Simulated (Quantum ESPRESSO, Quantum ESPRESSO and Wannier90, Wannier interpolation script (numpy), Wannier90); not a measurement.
# Hall response across a series of ordered alloys, starting from Fe

Aim: follow the Hall response as one element replaces the other on one lattice, starting from Fe.

Program: Quantum ESPRESSO and Wannier90. Level of theory: PBE, plane waves, spinors with spin–orbit coupling; Wannier interpolation. Results are calculated unless marked as measured.

### Step 1. The structure

It takes space group Im-3m (No. 229, cubic). Conventional cell: a = 2.867 Å, b = 2.867 Å, c = 2.867 Å, α = 90.00°, β = 90.00°, γ = 90.00°. Fe has 8 Fe at 2.48 Å nearest. ordered bcc cell at the summed volumes of the elements.

Ordered bcc cell at the summed volumes of the elements.

 

### Step 2. SCF on spinors, Quantum ESPRESSO

Anomalous and spin Hall currents need spin–orbit coupling here, so the states are spinors from the start. The run fixes the density and the energy scale for the windows of the Wannier step. With the coupling on, the direction of the moments lowers the symmetry and decides which components may be finite.

Starting order: parallel moments, majority spin along (0.00, 0.00, 1.00).

Contents of scf.in:

```
&control
  calculation = 'scf', prefix = 'w', outdir = './tmp', pseudo_dir = './pseudo'
/
&system
  ibrav = 0, nat = 1, ntyp = 1
  ecutwfc = 77
  occupations = 'smearing', smearing = 'fd', degauss = 0.003675
  nbnd = 29
  noncolin = .true., lspinorb = .true.
  starting_magnetization(1) = 0.244, angle1(1) = 0.0000, angle2(1) = 0.0000
/
&electrons
  conv_thr = 1e-09, mixing_beta = 0.4, mixing_mode = 'plain', electron_maxstep = 100
/
CELL_PARAMETERS angstrom
 -1.43338141 1.43338141 1.43338141
 1.43338141 -1.43338141 1.43338141
 1.43338141 1.43338141 -1.43338141
ATOMIC_SPECIES
 Fe 1.0 Fe.upf
ATOMIC_POSITIONS crystal
 Fe 0.00000000 0.00000000 0.00000000
K_POINTS automatic
 10 10 10 0 0 0
```

Started as:

```bash
$ OMP_NUM_THREADS=1 mpirun -n 4 pw.x -nk 4 -in scf.in > scf.out
```

What it wrote:

```text
[excerpt: banner, timings and solver notes left out]
Program PWSCF v.7.5 starts
     bravais-lattice index     =            0
     lattice parameter (alat)  =       4.6916  a.u.
     unit-cell volume          =      79.4954 (a.u.)^3
     number of atoms/cell      =            1
     number of atomic types    =            1
     number of electrons       =        16.00
     number of Kohn-Sham states=           29
[...]
Called by *egterg:
     Called by h_psi:
                                        0.00s GPU  (    1120 calls)
     General routines
     Parallel routines
=------------------------------------------------------------------------------=
   JOB DONE.
=------------------------------------------------------------------------------=
=------------------------------------------------------------------------------=
   JOB DONE.
=------------------------------------------------------------------------------=
[key lines of the parts left out:]
total magnetization       =    -0.00    -0.00     2.24 Bohr mag/cell
!    total energy              =    -250.64202865 Ry
the Fermi energy is    17.6961 ev
convergence has been achieved in  12 iterations
```

Wall time 34 s (4 MPI ranks of Arm Neoverse V1, shared host).

This step gave:

- Fermi energy: 17.70 eV
- magnetization: 0, 0, 2.24 μB
- absolute magnetization: 2.41 μB

The run ends ferromagnetic, in the typed pattern.

### Step 3. States on the Wannier mesh

This interface needs every point of a uniform mesh, without symmetry, and many empty states for the outer window.

Contents of nscf.in:

```
&control
  calculation = 'nscf', prefix = 'w', outdir = './tmp', pseudo_dir = './pseudo', verbosity = 'low'
/
&system
  ibrav = 0, nat = 1, ntyp = 1
  ecutwfc = 77
  occupations = 'smearing', smearing = 'fd', degauss = 0.003675
  nbnd = 46
  noncolin = .true., lspinorb = .true.
  starting_magnetization(1) = 0.244, angle1(1) = 0.0000, angle2(1) = 0.0000
  nosym = .true., noinv = .true.
/
&electrons
  conv_thr = 1e-09, mixing_beta = 0.4, mixing_mode = 'plain', electron_maxstep = 100, diago_full_acc = .true.
/
CELL_PARAMETERS angstrom
 -1.43338141 1.43338141 1.43338141
 1.43338141 -1.43338141 1.43338141
 1.43338141 1.43338141 -1.43338141
ATOMIC_SPECIES
 Fe 1.0 Fe.upf
ATOMIC_POSITIONS crystal
 Fe 0.00000000 0.00000000 0.00000000
K_POINTS crystal
343
 0.0000000000 0.0000000000 0.0000000000 0.00291545
 0.0000000000 0.0000000000 0.1428571429 0.00291545
 0.0000000000 0.0000000000 0.2857142857 0.00291545
 ... (the rest of the uniform mesh)
```

Started as:

```bash
$ OMP_NUM_THREADS=1 mpirun -n 4 pw.x -nk 4 -in nscf.in > nscf.out
```

What it wrote:

```text
[excerpt: banner, timings and solver notes left out]
[banner, memory and clock lines left out]
     bravais-lattice index     =            0
     lattice parameter (alat)  =       4.6916  a.u.
     unit-cell volume          =      79.4954 (a.u.)^3
     number of atoms/cell      =            1
     number of atomic types    =            1
     number of electrons       =        16.00
     number of Kohn-Sham states=           46
     kinetic-energy cutoff     =      77.0000  Ry
     charge density cutoff     =     308.0000  Ry
[...]
new r_m :   0.4125 (alat units)  1.9353 (a.u.) for type    1
     The potential is recalculated from file :
     ./tmp/w.save/charge-density
     Starting wfcs are   20 randomized atomic wfcs +   26 random wfcs
     Band Structure Calculation
     End of band structure calculation
     Number of k-points >= 100: set verbosity='high' to print the bands.
     the Fermi energy is    17.7258 ev
     (compare with:    17.6961 eV, computed in scf)
     XML data file, pseudopotentials, collected wavefunctions
                                        0.00s GPU  (    2601 calls)
                                        0.00s GPU  (    2601 calls)
```

The job ended after 99 s (4 MPI ranks; 6.6 min of CPU time).

### Step 4. The interface to Wannier90

Overlaps between neighbouring points give spreads and the position operator; the spin matrices serve the spin current.

Contents of pw2wan.in:

```
&inputpp
  outdir = './tmp', prefix = 'w', seedname = 'w'
  write_mmn = .true., write_amn = .true., write_spn = .true., spn_formatted = .true.
/
```

Started as:

```bash
$ OMP_NUM_THREADS=1 mpirun -n 4 pw2wannier90.x -in pw2wan.in > pw2wannier90.out
```

What it wrote:

```text
[excerpt: banner, timings and solver notes left out]
[banner, memory and clock lines left out]
     Reading nscf_save data
     ./tmp/w.save/
     IMPORTANT: XC functional enforced from input :
     Exchange-correlation= PBE
                           (   1   4   3   4   0   0   0)
     Any further DFT definition will be discarded
     Please, verify this is what you really want
     Reading collected, re-writing distributed wavefunctions
      Spin CASE ( non-collinear )
  Wannier mode is: standalone
  -----------------
  *** Reading nnkp
  -----------------
[...]
0.000000    0.000000    0.000000  0  1  1    1.000000
    0.000000    0.000000    0.000000  1  1  1    1.000000
[... cut ...]
  AMN calculated
  ---------------
  *** Compute  M
  ---------------
  Number of local k points =      343
     341     342     343
  MMN calculated
  ------------------
  *** Compute  Spin
  ------------------
  Number of local k points =      343
     341     342     343
  SPIN calculated
  *** Orbital terms are not computed
  *** SHC terms are not computed
  ----------------
  *** Write bands
  ----------------
  *** Plot info is not printed
  *** Parity info is not printed
  ------------
  *** Stop pp
  ------------
     Internal routines:
     Internal routines:
```

Elapsed: 36 s, on 4 MPI ranks; 2.4 min of CPU time.

### Step 5. Wannier90

The subspace is chosen for smoothness across the zone with the frozen states kept; with no localisation steps the functions are the projections of the trial orbitals on that subspace.

Contents of w.win:

```
num_wann = 18
num_bands = 38
exclude_bands = 1-8
dis_win_max = 68.44
dis_froz_max = 20.7
dis_num_iter = 40
dis_conv_tol = 1e-7
dis_mix_ratio = 0.8
num_iter = 0
conv_tol = 1e-6
conv_window = 4
num_print_cycles = 50
guiding_centres = true
spinors = true
spn_formatted = true
write_u_matrices = true
begin projections
f=0.000000,0.000000,0.000000:s;p;d
end projections
begin unit_cell_cart
ang
 -1.43338141 1.43338141 1.43338141
 1.43338141 -1.43338141 1.43338141
 1.43338141 1.43338141 -1.43338141
end unit_cell_cart
begin atoms_frac
Fe 0.00000000 0.00000000 0.00000000
end atoms_frac
mp_grid = 7 7 7
begin kpoints
 0.0000000000 0.0000000000 0.0000000000
 0.0000000000 0.0000000000 0.1428571429
 0.0000000000 0.0000000000 0.2857142857
 ... (the rest of the uniform mesh)
end kpoints
```

Started as:

```bash
$ OMP_NUM_THREADS=1 mpirun -n 4 wannier90.x w > wannier90.out
```

What it wrote:

```text
[excerpt: banners, tables of k-points and intermediate centres left out]
                                    SYSTEM
                                    ------
                              Lattice Vectors (Ang)
                    a_1    -1.433381   1.433381   1.433381
                    a_2     1.433381  -1.433381   1.433381
                    a_3     1.433381   1.433381  -1.433381
                   Unit Cell Volume:      11.78000  (Ang^3)
                        Reciprocal-Space Vectors (Ang^-1)
                    b_1     0.000000   2.191735   2.191735
[...]
 All done: wannier90 exiting
```

Wannier90's subspace iteration was stopped at its cap, which is common practice; the check of the interpolation is the first test of the model.

This step gave:

- gauge-invariant spread: 10.00 Å²
- diagonal spread: 8.65e-6 Å²
- off-diagonal spread: 8.219 Å²
- total spread: 18.22 Å²

Interpolated by postw90 (geninterp) along a path through the zone, the model misses the run's bands near the Fermi energy by 7.6 meV r.m.s. (55 meV at most).

### Step 6. Berry-phase sums

The Berry curvature peaks sharply where spin–orbit coupling splits states near the Fermi energy, so the sum is repeated on finer meshes, and a temperature smooths the occupation step.

A script takes Wannier90's subspace and gauge as they are, with no iterations of its own, and reads the exact spin matrices. Pairs of states closer than 0.02 eV are damped in the spin and orbital sums (the key broadening serves the optics alone). Meshes are rounded to multiples of the Wannier mesh, and the results are averaged over the point group, which imposes its zeros and equalities. The key l_leaves_out drops the listed p shells from the orbital operator. Vectors are given as (σ_yz, σ_zx, σ_xy). The axis is that of the majority spin, which the programs print as a positive magnetization (up less down electrons); the magnetic moment of electrons points against their spin, so papers that count along it give the other sign.

Contents of berry.in:

```
seed = w
model = wannier90
reduce_mesh = true
fermi_energy = 17.69609
temperature = 300
threads = 4
electrons = 8
moments = -0.000 -0.000 2.318
meshes = 49 49 49  105 105 105  154 154 154
outer_window = 9.31 68.44
frozen_window = 9.31 20.7
l_leaves_out = 2  # p shells of the metals
broadening = 0.1
plane = -0.0 -0.5 -0.5  0 1 0  0 0 1
plane_points = 61
node_window = 0.2
node_mesh = 14
```

Started as:

```bash
$ python berry.py berry.in
```

What it wrote:

```text
Wannier interpolation of Berry-phase quantities

 bands 38, functions 18, k-points 343 (7 7 7), neighbours 12
 states in the outer window: 30 to 37; frozen: 10 to 12
 subspace: Omega_I = 10.0039 A^2 [...]; least singular value of the projections 2.39e-01; [...]; share on the trial orbitals 0.9848
 total spread 18.2225 A^2
   n      centre (A)                     spread (A^2)
   1    0.0000    0.0000    0.0000     1.6100
   2    0.0000    0.0000    0.0000     1.6460
   3    0.0000    0.0000    0.0000     1.5742
   4    0.0000    0.0000    0.0000     1.6073
   5    0.0000    0.0000    0.0000     1.5742
   6    0.0000    0.0000    0.0000     1.6073
[...]
sums are averaged over 16 operations of the point group (8 with time reversal)
 Fermi level of the model for 8 electrons at 300 K: 17.6947 eV (-1 meV from the typed one)
 model ready after 12 s

 anomalous Hall conductivity at the Fermi level (S/cm)
   mesh            T = 0: yz          zx          xy    |  T: yz          zx          xy       seconds   points summed
   49   49   49          0.0         0.0      -827.2  |         0.0         0.0      -783.9      18.4    117649
  105  105  105          0.0         0.0      -790.7  |         0.0         0.0      -750.7      14.3     98784
  154  154  154          0.0         0.0      -796.5  |         0.0         0.0      -758.4      40.6    286062
 mesh 49 49 49: spin Hall z:xy x:yz y:zx     112.7     644.6     626.1; orbital    2034.4    2037.3    2066.3; Nernst   0.000   0.000  -0.455
 mesh 105 105 105: spin Hall z:xy x:yz y:zx      99.6     564.2     567.8; orbital    2024.0    2047.4    2044.5; Nernst   0.000   0.000  -0.598
 mesh 154 154 154: spin Hall z:xy x:yz y:zx     105.0     625.5     636.8; orbital    2024.6    2048.6    2045.3; Nernst   0.000   0.000  -0.562
 largest part removed by the averaging on the shifted mesh 49 49 49 (noise of model and mesh): ahc 20, shc 108, ohc 22

 at the Fermi level, T = 300 K: states below 8.000, density of states 1.067 /eV a cell
 anomalous Nernst conductivity yz zx xy (A/(m K)):     0.000     0.000    -0.562
 plasma energies xx yy zz (eV):    6.324    6.324    6.301
 spin moment of the model (muB):    0.000    0.000    2.287
 orbital moment about the atoms (muB):   0.0000   0.0000   0.0577
 spin Hall conductivity ((hbar/e) S/cm); rows current, columns field
   x         0.0        0.0        0.0
             0.0        0.0      625.5
             0.0     -636.8        0.0
   y         0.0        0.0     -625.5
             0.0        0.0        0.0
           636.8        0.0        0.0
   z         0.0      105.0        0.0
          -105.0        0.0        0.0
             0.0        0.0        0.0
 orbital (atom-centred) Hall conductivity ((hbar/e) S/cm); rows current, columns field
   x         0.0        0.0        0.0
             0.0        0.0     2048.6
             0.0    -2045.3        0.0
   y         0.0        0.0    -2048.6
             0.0        0.0        0.0
          2045.3        0.0        0.0
   z         0.0     2024.6        0.0
         -2024.6        0.0        0.0
             0.0        0.0        0.0
[...]
curvature map on 61 x 61 points: largest |Omega| x y z (A^2)       10.9       10.9       29.5

 touching points of neighbouring bands within 0.2 eV: 32 found (3 s; the search isn't exhaustive)
    k (fractional)              lower band  E-EF (eV)  Chern number
  -0.1580   0.1580   0.1745        8      -0.094 line or unresolved
   0.1580  -0.1580   0.1745        8      -0.094 line or unresolved
   0.4227  -0.4227   0.2289        7      -0.006 line or unresolved
  -0.4227   0.4227   0.2289        7      -0.006 line or unresolved
   0.1224  -0.1224  -0.1127        8      -0.132 line or unresolved
  -0.1224   0.1224  -0.1127        8      -0.132 line or unresolved
   0.0872  -0.0872   0.0940        8      -0.133 line or unresolved
  -0.0872   0.0872   0.0940        8      -0.133 line or unresolved
   0.1640  -0.1640   0.1845        8      -0.085 line or unresolved
  -0.1640   0.1640   0.1845        8      -0.085 line or unresolved
  -0.0726   0.0726  -0.0731        8      -0.129 line or unresolved
   0.0726  -0.0726  -0.0731        8      -0.129 line or unresolved
  -0.1858   0.1858   0.1645        8      -0.084 line or unresolved
   0.1858  -0.1858   0.1645        8      -0.084 line or unresolved
   0.0844  -0.0844   0.0908        8      -0.133 line or unresolved
   0.0349   0.0349  -0.0349        9      -0.086       -1
  -0.4718  -0.4718   0.4718        6       0.036       +1
   0.4994  -0.4994  -0.2492        7       0.178 line or unresolved
  -0.2277   0.2277  -0.4204        7      -0.017 line or unresolved
   0.2277  -0.2277  -0.4204        7      -0.017 line or unresolved
  -0.1857   0.1857  -0.1645        8      -0.084 line or unresolved
   0.1857  -0.1857  -0.1645        8      -0.084 line or unresolved
   0.0757  -0.0757   0.0795        8      -0.130 line or unresolved
  -0.2381   0.2381  -0.4429        7       0.074 line or unresolved
   0.2381  -0.2381  -0.4429        7       0.074 line or unresolved
   0.2325  -0.2325   0.4300        7       0.025 line or unresolved
  -0.2325   0.2325   0.4300        7       0.025 line or unresolved
  -0.2408   0.2408  -0.4503        7       0.099 line or unresolved
   0.2408  -0.2408  -0.4503        7       0.099 line or unresolved
  -0.2239   0.2239   0.2300        9       0.111 line or unresolved
   0.2239  -0.2239   0.2300        9       0.111 line or unresolved
  -0.0349  -0.0349   0.0349        9      -0.086       +1

 done after 91 s
```

It took 91 s on 4 threads; peak memory 0.49 GiB; 5.5 min of CPU time.

The model follows the run's bands within 1.5 eV of the Fermi energy to 7.6 meV r.m.s. and 55 meV at worst, inside the 50 and 400 meV that were set as limits.

On the meshes from coarse to fine the Hall conductivity along the spin axis at 300 K reads -784, -751 and -758 S/cm. The last step changes it by about 1 %, so at the Fermi energy the sum has settled for this model.

On the meshes from coarse to fine the spin Hall component z:xy at 300 K reads 113, 100 and 105 (hbar/e) S/cm. The last step changes it by about 5 %.

T = 300 K, mesh [154, 154, 154]. Table of anomalous Hall conductivity, xy by shift of the Fermi energy, zero at the neutral filling:

shift of the Fermi energy (eV), anomalous Hall conductivity, xy (S/cm) and a bar from the least value:
```
    -1.50        375 ###########################
    -1.40        590 ##############################
    -1.35        418 ############################
    -1.25       -477 ###############
    -1.20       -856 ##########
    -1.10      -1042 ########
    -1.00      -1595 
    -0.95      -1277 ####
    -0.85        232 #########################
    -0.75        434 ############################
    -0.70        366 ###########################
    -0.60        352 ###########################
    -0.55        225 #########################
    -0.45       -153 ####################
    -0.35       -336 #################
    -0.30       -410 ################
    -0.20       -625 #############
    -0.10       -794 ###########
    -0.05       -780 ###########
     0.00       -758 ###########
     0.05       -700 ############
     0.10       -667 #############
     0.20       -708 ############
     0.30       -452 ################
     0.35       -412 ################
     0.45       -397 ################
     0.55       -390 #################
     0.60       -386 #################
     0.70       -373 #################
     0.75       -367 #################
     0.85       -365 #################
     0.95       -346 #################
     1.00       -346 #################
     1.10       -352 #################
     1.20       -371 #################
     1.25       -381 #################
     1.35       -388 #################
     1.40       -391 #################
     1.50       -419 ################
```

T = 300 K, mesh [154, 154, 154]. Table of spin Hall conductivity, z:xy by shift of the Fermi energy, zero at the neutral filling:

| shift of the Fermi energy (eV) | spin Hall conductivity, z:xy ((hbar/e) S/cm) |
| --- | --- |
| -1.50 | -204 |
| -1.40 | -212 |
| -1.35 | -249 |
| -1.25 | -241 |
| -1.20 | -132 |
| -1.10 | -11.4 |
| -1.00 | 570 |
| -0.95 | 807 |
| -0.85 | 280 |
| -0.75 | -60.7 |
| -0.70 | -61.4 |
| -0.60 | -9.2 |
| -0.55 | -10.9 |
| -0.45 | 49.5 |
| -0.35 | 84 |
| -0.30 | 96.7 |
| -0.20 | 77.5 |
| -0.10 | 72.9 |
| -0.05 | 104 |
| 0.00 | 105 |
| 0.05 | 68.8 |
| 0.10 | 38.2 |
| 0.20 | 29.6 |
| 0.30 | -39.6 |
| 0.35 | -63.8 |
| 0.45 | -81.4 |
| 0.55 | -87.8 |
| 0.60 | -89.5 |
| 0.70 | -87.5 |
| 0.75 | -84.3 |
| 0.85 | -75.8 |
| 0.95 | -62.9 |
| 1.00 | -56.1 |
| 1.10 | -43.4 |
| 1.20 | -31.3 |
| 1.25 | -25 |
| 1.35 | -12.3 |
| 1.40 | -4.4 |
| 1.50 | 21.2 |

[end of part 1 of 2]

[Logs and program files are shortened in this print: banners, set-up blocks, solver, clock and traceback lines can be left out without a mark of their own.]

[Logs are printed without paths, hosts, clocks, repeated set-up lines and the standing remarks that a program may print on its own settings, such as how far it seeks lower states.]

[Hosts, paths, dates, database ids (printed as entryN), source tags and the programs' standing remarks are cut or masked in the printed files.]

[Where a cell is said to come from a database of computed structures, the database is the Materials Project.]

[Lattice constants of own cells that a recipe calls measured were typed without a cited source.]
